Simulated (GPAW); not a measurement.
# MoGe2N4 monolayer: work function by functional and basis

How far do functional and basis move the work function of MoGe2N4 monolayer? Where a layer proves gapped, the work function hangs on where the smearing puts the Fermi level, and the band edges take its place.

Method: GPAW, PAW setups; layer in a repeated cell with vacuum, relaxation of atoms and in-plane cell, in the first sound run; inputs show where later runs differ, in GPAW 26.7.0.

## Step 1: Starting point

The cell holds 7 atoms: 4 N, 2 Ge and 1 Mo. Its edges and angles: a = 3.020 Å, b = 3.020 Å, c = 21.109 Å, α = 90.0°, β = 90.0°, γ = 120.0°. Vacuum lies along c.

## Step 2: Relaxation

Forces are removed first; all later runs use this geometry.

run.py reads:

```python
import json
import numpy as np
from ase import Atoms
from ase.filters import FrechetCellFilter
from ase.optimize import BFGS
from gpaw import GPAW, PW

slab = Atoms(
    ['N', 'Ge', 'N', 'Mo', 'N', 'Ge', 'N'],
    positions=[
        [0.00000, 0.00000, 7.00000],
        [-0.00000, 1.74360, 7.58776],
        [-0.00000, 1.74360, 9.42776],
        [0.00000, 0.00000, 10.55455],
        [-0.00000, 1.74360, 11.68133],
        [-0.00000, 1.74360, 13.52133],
        [0.00000, 0.00000, 14.10910]],
    cell=[[3.02, 0.0, 0.0], [-1.51, 2.6154, 0.0], [0.0, 0.0, 21.1091]],
    pbc=[True, True, True])

slab.calc = GPAW(mode=PW(600), xc='PBE', kpts={'size': (12, 12, 1), 'gamma': True},
                 occupations={'name': 'fermi-dirac', 'width': 0.05}, nbands='200%',
                 convergence={'density': 1e-05}, maxiter=200,
                 symmetry={'tolerance': 1e-3}, txt='slab.txt')
result = {}
# The in-plane cell is free; stress needs a cell that repeats along all three vectors
path = []
opt = BFGS(FrechetCellFilter(slab, mask=[1, 1, 0, 0, 0, 1]), maxstep=0.2)
opt.attach(lambda: path.append((slab.get_potential_energy(), slab.positions.tolist(), slab.get_forces().tolist())))
result['relaxed'] = bool(opt.run(fmax=0.02, steps=45))
result['path'] = path
result['cell'] = slab.cell.tolist()
print('in-plane lattice', slab.cell.cellpar().round(4)[[0, 1, 5]])
energy = slab.get_potential_energy()
fermi = slab.calc.get_fermi_level()
v = slab.calc.get_electrostatic_potential().mean((0, 1)) - fermi
n = slab.calc.get_pseudo_density().mean((0, 1))
L = slab.cell[2, 2]
z = np.arange(len(v)) * L / len(v)
low, high = slab.positions[:, 2].min(), slab.positions[:, 2].max()
below, above = np.interp([low - 4.8, high + 4.8], z, v)
slopes = [np.interp(x, z, np.gradient(v, z)) for x in (low - 4.8, high + 4.8)]
eps = np.array([[slab.calc.get_eigenvalues(k, s) for k in range(len(slab.calc.get_ibz_k_points()))]
                for s in range(slab.calc.get_number_of_spins())]) - fermi
top, bottom = eps[eps < 0].max(), eps[eps > 0].min()
dipole = slab.get_dipole_moment()[2]
print(f'energy {energy:.4f} eV, Fermi level {fermi:.4f} eV, dipole {dipole:.5f} e A')
print(f'potential 4.8 A off the faces, from the Fermi level: lower {below:.4f} eV, upper {above:.4f} eV')
print(f'slope of the potential there: lower {slopes[0]:.5f}, upper {slopes[1]:.5f} eV/A')
print(f'nearest levels on the mesh: {top:.4f} and {bottom:.4f} eV')
print('magnetic moment', round(slab.get_magnetic_moment(), 3))
result.update(energy=energy, fermi=fermi, dipole=dipole, below=below, above=above, slopes=slopes, edges=[top, bottom],
              z=z.tolist(), v=v.tolist(), n=n.tolist(), positions=slab.positions.tolist(),
              forces=slab.get_forces(apply_constraint=False).tolist(), moments=slab.get_magnetic_moments().tolist())
json.dump(result, open('result.json', 'w'))
```

Launch:

```console
OMP_NUM_THREADS=1 OPENBLAS_NUM_THREADS=1 python run.py
```

The program printed:

```text
Step          Energy          fmax
BFGS:    0      -54.345946        1.221481
BFGS:    1      -54.407388        0.824623
BFGS:    2      -54.551031        0.824038
BFGS:    3      -54.614591        0.867332
BFGS:    4      -54.656459        0.667704
BFGS:    5      -54.676374        0.276014
BFGS:    6      -54.676969        0.225235
BFGS:    7      -54.673854        0.198184
BFGS:    8      -54.665766        0.136360
BFGS:    9      -54.656137        0.113961
BFGS:   10      -54.649008        0.071152
BFGS:   11      -54.647886        0.018536
in-plane lattice [  2.9822   2.9822 120.    ]
energy -54.6479 eV, Fermi level 2.1468 eV, dipole 0.00120 e A
potential 4.8 A off the faces, from the Fermi level: lower 5.1316 eV, upper 5.1322 eV
slope of the potential there: lower -0.00095, upper 0.00070 eV/A
nearest levels on the mesh: -0.6957 and 0.6369 eV
magnetic moment 0.0
```

It took 16 min on 1 thread of Arm Neoverse V2, shared host; peak memory 0.43 GiB.

Numbers from this step:

| Quantity | Value |
| --- | --- |
| dipole along the normal | 0.001195 e·Å |
| levels nearest the Fermi level on the mesh | -0.6957, 0.6369 eV from the Fermi level |

The electrostatic potential energy of an electron (without an applied field's), less the Fermi level, planar mean oscillates, so the rows of the table below give means over windows of 1.14 Å about each position, cut where the curve ends. Its maxima inside the range that stand out by 2 % of the span (Å: eV): 8.6: -0.0475, 9.8: -8.54, 11.3: -8.54, 12.5: -0.0468. Its minima: 7.4: -24.0, 9.3: -12.7, 10.6: -27.1, 11.8: -12.7, 13.7: -24.0.

The electrostatic potential energy of an electron (without an applied field's), less the Fermi level, planar mean by z; means over each step:

```
z (Å)  electrostatic potential energy of an electron (without an applied field's), less the Fermi level, planar mean (eV)
 0.57                                                                                                                5.13
 1.71                                                                                                                5.13
 2.85                                                                                                                5.13
 3.99                                                                                                                5.12
 5.13                                                                                                                4.88
 6.27                                                                                                               -4.39
 7.41                                                                                                               -19.7
 8.55                                                                                                               -2.91
 9.69                                                                                                               -11.8
10.83                                                                                                               -19.2
11.97                                                                                                               -6.58
13.11                                                                                                               -10.3
14.25                                                                                                               -16.7
15.39                                                                                                                3.35
16.53                                                                                                                5.09
17.67                                                                                                                5.13
18.81                                                                                                                5.13
19.95                                                                                                                5.13
```

Table of pseudo valence density, planar mean by z:

z (Å), pseudo valence density, planar mean (e/Å³) and a bar:
```
      3.5       0.00 
      4.0       0.00 
      4.5       0.00 
      5.0       0.01 
      5.5       0.03 #
      6.0       0.17 ###
      6.5       0.66 ###########
      7.0       0.84 ##############
      7.5       0.18 ###
      8.0       0.29 #####
      8.5       0.24 ####
      9.0       0.53 #########
      9.5       0.76 #############
     10.0       0.75 #############
     10.5       1.74 ##############################
     11.0       0.92 ################
     11.5       0.73 #############
     12.0       0.62 ###########
     12.5       0.26 #####
     13.0       0.26 #####
     13.5       0.19 ###
     14.0       0.71 ############
     14.5       0.75 #############
     15.0       0.24 ####
     15.5       0.04 #
     16.0       0.01 
     16.5       0.00 
     17.0       0.00 
     17.5       0.00
```

The relaxation lowered the energy of the cell by 0.302 eV (energies extrapolated to zero smearing; the optimiser's log prints free energies). The largest force left on a free atom is 0.019 eV/Å.

## Step 3: The slab's potential

The work function is the vacuum plateau of the electrostatic potential less the Fermi level; a dipole layer lets the two faces have plateaus of their own.

This step: GPAW, PAW setups; slab in vacuum (GPAW 26.7.0).

The cell differs from the one that the last finished run ended in (c 21.109 → 21.574 Å).

run.py: that of step 2 with these lines changed.

```diff
@@ -3,4 +3,2 @@
 from ase import Atoms
-from ase.filters import FrechetCellFilter
-from ase.optimize import BFGS
 from gpaw import GPAW, PW
@@ -10,25 +8,18 @@
     positions=[
-        [0.00000, 0.00000, 7.00000],
-        [-0.00000, 1.74360, 7.58776],
-        [-0.00000, 1.74360, 9.42776],
-        [0.00000, 0.00000, 10.55455],
-        [-0.00000, 1.74360, 11.68133],
-        [-0.00000, 1.74360, 13.52133],
-        [0.00000, 0.00000, 14.10910]],
-    cell=[[3.02, 0.0, 0.0], [-1.51, 2.6154, 0.0], [0.0, 0.0, 21.1091]],
-    pbc=[True, True, True])
+        [0.00000, -0.00000, 7.00000],
+        [0.00000, 1.72179, 7.67306],
+        [0.00000, 1.72179, 9.56434],
+        [-0.00000, -0.00000, 10.78700],
+        [0.00000, 1.72179, 12.00965],
+        [0.00000, 1.72179, 13.90093],
+        [0.00000, -0.00000, 14.57400]],
+    cell=[[2.98222, 0.0, 0.0], [-1.49111, 2.58268, 0.0], [0.0, 0.0, 21.574]],
+    pbc=[True, True, False])
 
-slab.calc = GPAW(mode=PW(600), xc='PBE', kpts={'size': (12, 12, 1), 'gamma': True},
+slab.calc = GPAW(mode=PW(500), xc='PBE', kpts={'size': (12, 12, 1), 'gamma': True},
                  occupations={'name': 'fermi-dirac', 'width': 0.05}, nbands='200%',
                  convergence={'density': 1e-05}, maxiter=200,
+                 poissonsolver={'dipolelayer': 'xy'},
                  symmetry={'tolerance': 1e-3}, txt='slab.txt')
 result = {}
-# The in-plane cell is free; stress needs a cell that repeats along all three vectors
-path = []
-opt = BFGS(FrechetCellFilter(slab, mask=[1, 1, 0, 0, 0, 1]), maxstep=0.2)
-opt.attach(lambda: path.append((slab.get_potential_energy(), slab.positions.tolist(), slab.get_forces().tolist())))
-result['relaxed'] = bool(opt.run(fmax=0.02, steps=45))
-result['path'] = path
-result['cell'] = slab.cell.tolist()
-print('in-plane lattice', slab.cell.cellpar().round(4)[[0, 1, 5]])
 energy = slab.get_potential_energy()
```

The program printed:

```text
energy -52.9880 eV, Fermi level 2.0152 eV, dipole 0.00123 e A
potential 4.8 A off the faces, from the Fermi level: lower 5.1054 eV, upper 5.1081 eV
slope of the potential there: lower -0.00050, upper 0.00050 eV/A
nearest levels on the mesh: -0.6983 and 0.6398 eV
magnetic moment 0.0
```

Run time: 51 s. Hardware: 1 thread; peak memory 0.25 GiB.

This step gave:

| Property | Result |
| --- | --- |
| dipole along the normal | 0.001229 e·Å |
| levels nearest the Fermi level on the mesh | -0.6983, 0.6398 eV from the Fermi level |
| upper work function | 5.108 eV |
| lower work function | 5.105 eV |
| upper ionisation energy | 5.806 eV |

The electrostatic potential energy of an electron (without an applied field's), less the Fermi level, planar mean oscillates, so the rows of the table below give means over windows of 1.06 Å about each position, cut where the curve ends. Its maxima inside the range that stand out by 2 % of the span (Å: eV): 8.9: -0.0531, 9.9: -8.58, 11.7: -8.58, 12.7: -0.0520. Its minima: 7.6: -23.9, 9.6: -12.7, 10.8: -27.1, 11.9: -12.7, 14.0: -23.9.

Electrostatic potential energy of an electron (without an applied field's), less the Fermi level, planar mean against z; means over each step:

```
z (Å)  electrostatic potential energy of an electron (without an applied field's), less the Fermi level, planar mean (eV)
 0.53                                                                                                                5.11
 1.59                                                                                                                5.11
 2.65                                                                                                                5.10
 3.71                                                                                                                5.10
 4.77                                                                                                                5.07
 5.83                                                                                                                4.00
 6.89                                                                                                               -12.8
 7.95                                                                                                               -16.0
 9.01                                                                                                               -3.42
10.07                                                                                                               -13.2
11.13                                                                                                               -18.6
12.19                                                                                                               -6.87
13.25                                                                                                               -8.21
14.31                                                                                                               -19.9
15.37                                                                                                                1.24
16.43                                                                                                                4.99
17.49                                                                                                                5.10
18.55                                                                                                                5.11
19.61                                                                                                                5.11
20.67                                                                                                                5.11
```

The pseudo valence density, planar mean by z:

z (Å), pseudo valence density, planar mean (e/Å³) and a bar from the least value:
```
     0.00       0.00 
     0.58       0.00 
     1.16       0.00 
     1.73       0.00 
     2.31       0.00 
     2.89       0.00 
     3.47       0.00 
     4.05       0.00 
     4.62       0.00 
     5.20       0.00 
     5.78       0.03 #
     6.36       0.25 #####
     6.93       0.81 ################
     7.51       0.40 ########
     8.09       0.32 ######
     8.67       0.22 ####
     9.25       0.55 ###########
     9.82       0.74 ###############
    10.40       1.02 ####################
    10.98       1.53 ##############################
    11.56       0.68 #############
    12.14       0.68 #############
    12.71       0.27 #####
    13.29       0.28 ######
    13.87       0.15 ###
    14.45       0.89 #################
    15.02       0.45 #########
    15.60       0.07 #
    16.18       0.01 
    16.76       0.00 
    17.34       0.00 
    17.91       0.00 
    18.49       0.00 
    19.07       0.00 
    19.65       0.00 
    20.23       0.00 
    20.80       0.00 
    21.38       0.00
```

Force by atom:

```csv
atom,x (eV/Å),y (eV/Å),z (eV/Å),size
N1,0.0000,0.0000,-0.0823,0.0823
Ge2,0.0000,0.0000,0.0386,0.0386
N3,0.0000,0.0000,-0.0140,0.0140
Mo4,0.0000,0.0000,0.0000,0.0000
N5,0.0000,0.0000,0.0140,0.0140
Ge6,0.0000,0.0000,-0.0386,0.0386
N7,0.0000,0.0000,0.0823,0.0823
```

The layer is gapped, so the Fermi level lies somewhere inside the gap, set by smearing and numerics, and these work functions are no property of the material; the band edges below the vacuum level are. The potential is flat to 5.0e-4 eV/Å where it is read, so the vacuum is wide enough.

## Step 4: Self-consistent run: xc = "LDA"

The same geometry under LDA, to see how far the functional moves the levels against the vacuum.

run.py: that of step 3 with these lines changed.

```diff
@@ -18,3 +18,3 @@
 
-slab.calc = GPAW(mode=PW(500), xc='PBE', kpts={'size': (12, 12, 1), 'gamma': True},
+slab.calc = GPAW(mode=PW(500), xc='LDA', kpts={'size': (12, 12, 1), 'gamma': True},
                  occupations={'name': 'fermi-dirac', 'width': 0.05}, nbands='200%',
```

The program printed:

```text
energy -59.5764 eV, Fermi level 1.6745 eV, dipole 0.00124 e A
potential 4.8 A off the faces, from the Fermi level: lower 5.4665 eV, upper 5.4692 eV
slope of the potential there: lower -0.00052, upper 0.00052 eV/A
nearest levels on the mesh: -0.7043 and 0.6460 eV
magnetic moment 0.0
```

Run time: 48 s. Hardware: 1 thread; peak memory 0.25 GiB.

Numbers from this step:

```
dipole along the normal                    : 0.001245 e·Å
levels nearest the Fermi level on the mesh : -0.7043, 0.6460 eV from the Fermi level
upper work function                        : 5.469 eV
lower work function                        : 5.467 eV
upper ionisation energy                    : 6.174 eV
```

The electrostatic potential energy of an electron (without an applied field's), less the Fermi level, planar mean oscillates, so the rows of the table below give means over windows of 1.06 Å about each position, cut where the curve ends. Its maxima inside the range that stand out by 2 % of the span (Å: eV): 8.9: 0.277, 9.9: -8.32, 11.7: -8.32, 12.7: 0.279. Its minima: 7.6: -23.6, 9.6: -12.4, 10.8: -26.8, 11.9: -12.4, 14.0: -23.6.

Electrostatic potential energy of an electron (without an applied field's), less the Fermi level, planar mean against z; means over each step:

z (Å), electrostatic potential energy of an electron (without an applied field's), less the Fermi level, planar mean (eV) and a bar from the least value:
```
     0.53        5.5 ##############################
     1.59        5.5 ##############################
     2.65        5.5 ##############################
     3.71        5.5 ##############################
     4.77        5.4 ##############################
     5.83        4.4 #############################
     6.89      -12.5 #########
     7.95      -15.6 #####
     9.01       -3.1 ####################
    10.07      -13.0 ########
    11.13      -18.3 ##
    12.19       -6.6 ################
    13.25       -7.8 ##############
    14.31      -19.6 
    15.37        1.6 #########################
    16.43        5.4 ##############################
    17.49        5.5 ##############################
    18.55        5.5 ##############################
    19.61        5.5 ##############################
    20.67        5.5 ##############################
```

Pseudo valence density, planar mean against z:

```csv
z (Å),"pseudo valence density, planar mean (e/Å³)"
0.00,6.3e-6
0.58,-3.7e-6
1.16,6.6e-6
1.73,-3.5e-6
2.31,7.4e-6
2.89,0
3.47,2.5e-5
4.05,1.0e-4
4.62,7.3e-4
5.20,0.00498
5.78,0.0357
6.36,0.249
6.93,0.811
7.51,0.395
8.09,0.325
8.67,0.221
9.25,0.548
9.82,0.743
10.40,1.02
10.98,1.53
11.56,0.681
12.14,0.678
12.71,0.269
13.29,0.287
13.87,0.148
14.45,0.886
15.02,0.443
15.60,0.0693
16.18,0.00956
16.76,0.00133
17.34,2.0e-4
17.91,2.4e-5
18.49,1.2e-5
19.07,-3.0e-6
19.65,6.9e-6
20.23,-3.6e-6
20.80,6.4e-6
21.38,-3.7e-6
```

Force by atom:

| atom | x (eV/Å) | y (eV/Å) | z (eV/Å) | size |
| --- | --- | --- | --- | --- |
| N1 | 0.000 | 0.000 | 0.524 | 0.524 |
| Ge2 | 0.000 | 0.000 | 0.004 | 0.004 |
| N3 | 0.000 | 0.000 | 0.287 | 0.287 |
| Mo4 | 0.000 | 0.000 | 0.000 | 0.000 |
| N5 | 0.000 | 0.000 | -0.287 | 0.287 |
| Ge6 | 0.000 | 0.000 | -0.004 | 0.004 |
| N7 | 0.000 | 0.000 | -0.524 | 0.524 |

The highest filled level lies 0.704 eV under the Fermi level, so the ionisation energy from the upper face is 5.469 + 0.704 = 6.174 eV, against 5.806 eV in the base run.

(Part 1 of 3 ends here.)

[Logs are printed without paths, hosts, clocks, repeated set-up lines and the standing remarks that a program may print on its own settings, such as how far it seeks lower states.]

[Hosts, paths, dates, database ids (printed as entryN), source tags and the programs' standing remarks are cut or masked in the printed files.]
